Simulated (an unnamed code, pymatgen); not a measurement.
**K2MoCl4: calculated diffraction lines**

Space group P4/mmm (no. 123), a = 7.5374 Å, c = 3.4878 Å.

| site | atom | x | y | z |
| --- | --- | --- | --- | --- |
| 1a | Mo | 0 | 0 | 0 |
| 2e | K | 1/2 | 0 | 1/2 |
| 4j | Cl | 0.2266 | 0.7734 | 0 |

The structure is made up (other elements in a known structure type) and was relaxed with DFT (PBE) in that symmetry; it need not be stable.

Give the powder pattern for Cu Kα (mean) X-rays, λ = 1.54184 Å, 2θ from 10° to 70° (lines of intensity 1 or more; no thermal factor).

| 2θ (°) | d (Å) | I | hkl |
| --- | --- | --- | --- |
| 11.741 | 7.5374 | 100.0 | 100 |
| 23.607 | 3.7687 | 1.9 | 200 |
| 25.540 | 3.4877 | 15.0 | 001 |
| 26.441 | 3.3708 | 12.2 | 210 |
| 28.193 | 3.1653 | 24.8 | 101 |
| 30.634 | 2.9184 | 46.9 | 111 |
| 33.631 | 2.6649 | 52.2 | 220 |
| 35.055 | 2.5598 | 13.7 | 201 |
| 37.091 | 2.4238 | 10.1 | 211 |
| 42.700 | 2.1175 | 11.5 | 221 |
| 43.280 | 2.0905 | 12.4 | 320 |
| 46.127 | 1.9679 | 24.3 | 311 |
| 48.299 | 1.8844 | 15.6 | 400 |
| 49.885 | 1.8281 | 4.5 | 410 |
| 50.928 | 1.7931 | 14.9 | 321 |
| 52.473 | 1.7439 | 6.9 | 002 |
| 53.969 | 1.6990 | 3.7 | 102 |
| 54.439 | 1.6854 | 1.2 | 420 |
| 55.421 | 1.6579 | 4.3 | 401 |
| 56.865 | 1.6192 | 5.9 | 411 |
| 58.285 | 1.5830 | 8.2 | 331 |
| 59.700 | 1.5489 | 2.5 | 212 |
| 61.063 | 1.5175 | 2.4 | 421 |
| 61.513 | 1.5075 | 3.5 | 500, 430 |
| 63.783 | 1.4592 | 13.6 | 222 |
| 67.713 | 1.3838 | 5.3 | 501, 431 |
| 69.003 | 1.3610 | 8.6 | 511 |

The strongest lines are 100 at 11.74°, 220 at 33.63° and 111 at 30.63°. These are simulated lines (pymatgen; kinematic powder X-ray diffraction, neutral independent atoms without anomalous dispersion, Lorentz-polarisation factor of an unpolarised beam without monochromator).

Intensity goes as |F|² × multiplicity × Lorentz-polarisation factor, with F = Σ f exp(−B s²) × Σ exp 2πi(hx + ky + lz) over the elements, s = sin θ/λ (f in electrons):

| hkl | s (Å⁻¹) | Mo: f·T × phase sum | K: f·T × phase sum | Cl: f·T × phase sum | abs F | m | LP | I |
| --- | --- | --- | --- | --- | --- | --- | --- | --- |
| 100 | 0.066 | 40.33 × (1.00) | 17.73 × (0.00) | 16.16 × (0.59) | 49.8 | 4 | 188.2 | 100.0 |
| 311 | 0.254 | 30.42 × (1.00) | 12.13 × (2.00) | 10.53 × (-0.25) | 52.0 | 16 | 10.5 | 24.3 |
| 221 | 0.236 | 31.32 × (1.00) | 12.62 × (-2.00) | 10.98 × (3.66) | 46.3 | 8 | 12.5 | 11.5 |

For 100, |F| is 35 % of what all atoms in phase would give; for 221 it is 46 %.

Predict the lines for neutrons of λ = 1.494 Å, 5° to 60° (lines of intensity 2 or more), with no thermal factor.

| 2θ (°) | d (Å) | I | hkl |
| --- | --- | --- | --- |
| 11.375 | 7.5374 | 45.6 | 100 |
| 22.865 | 3.7687 | 38.9 | 200 |
| 24.735 | 3.4877 | 46.4 | 001 |
| 27.301 | 3.1653 | 16.5 | 101 |
| 29.661 | 2.9184 | 20.5 | 111 |
| 32.558 | 2.6649 | 93.8 | 220 |
| 33.934 | 2.5598 | 100.0 | 201 |
| 34.593 | 2.5125 | 3.2 | 300 |
| 41.314 | 2.1175 | 59.8 | 221 |
| 41.873 | 2.0905 | 24.6 | 320 |
| 42.991 | 2.0386 | 4.4 | 301 |
| 44.617 | 1.9679 | 11.9 | 311 |
| 46.709 | 1.8844 | 42.8 | 400 |
| 48.237 | 1.8281 | 5.0 | 410 |
| 49.240 | 1.7931 | 37.2 | 321 |
| 50.727 | 1.7439 | 24.2 | 002 |
| 52.166 | 1.6990 | 5.1 | 102 |
| 52.618 | 1.6854 | 9.0 | 420 |
| 53.562 | 1.6579 | 31.6 | 401 |
| 54.949 | 1.6192 | 8.0 | 411 |
| 56.312 | 1.5830 | 13.2 | 331 |
| 56.327 | 1.5827 | 15.2 | 202 |
| 58.977 | 1.5175 | 53.8 | 421 |
| 59.409 | 1.5075 | 15.7 | 500, 430 |

The strongest lines are 201 at 33.93°, 220 at 32.56° and 221 at 41.31°. These are simulated lines (pymatgen; kinematic powder neutron diffraction, constant wavelength, bound coherent scattering lengths of natural elements, Lorentz factor 1/(sin² θ cos θ), nuclear scattering alone).

Scattering powers: Mo Z = 42, b = 6.715 fm, K Z = 19, b = 3.67 fm and Cl Z = 17, b = 9.577 fm.

What the underlying runs cost (K2MoCl4), all on 4 threads of Intel Xeon Platinum 8581C at 2.10GHz (Emerald Rapids), shared host:

| program | run | level | atoms | k-mesh | cutoff | wall time |
| --- | --- | --- | --- | --- | --- | --- |
| pymatgen | X-ray powder pattern | – | – | – | – | 1.8 s |
| pymatgen | neutron powder pattern | – | – | – | – | 1.5 s |
| unnamed code | cell relaxation | PBE | 7 | 4×4×6 | 420 eV | 13 s |

[A formula made up here can match a known compound.]
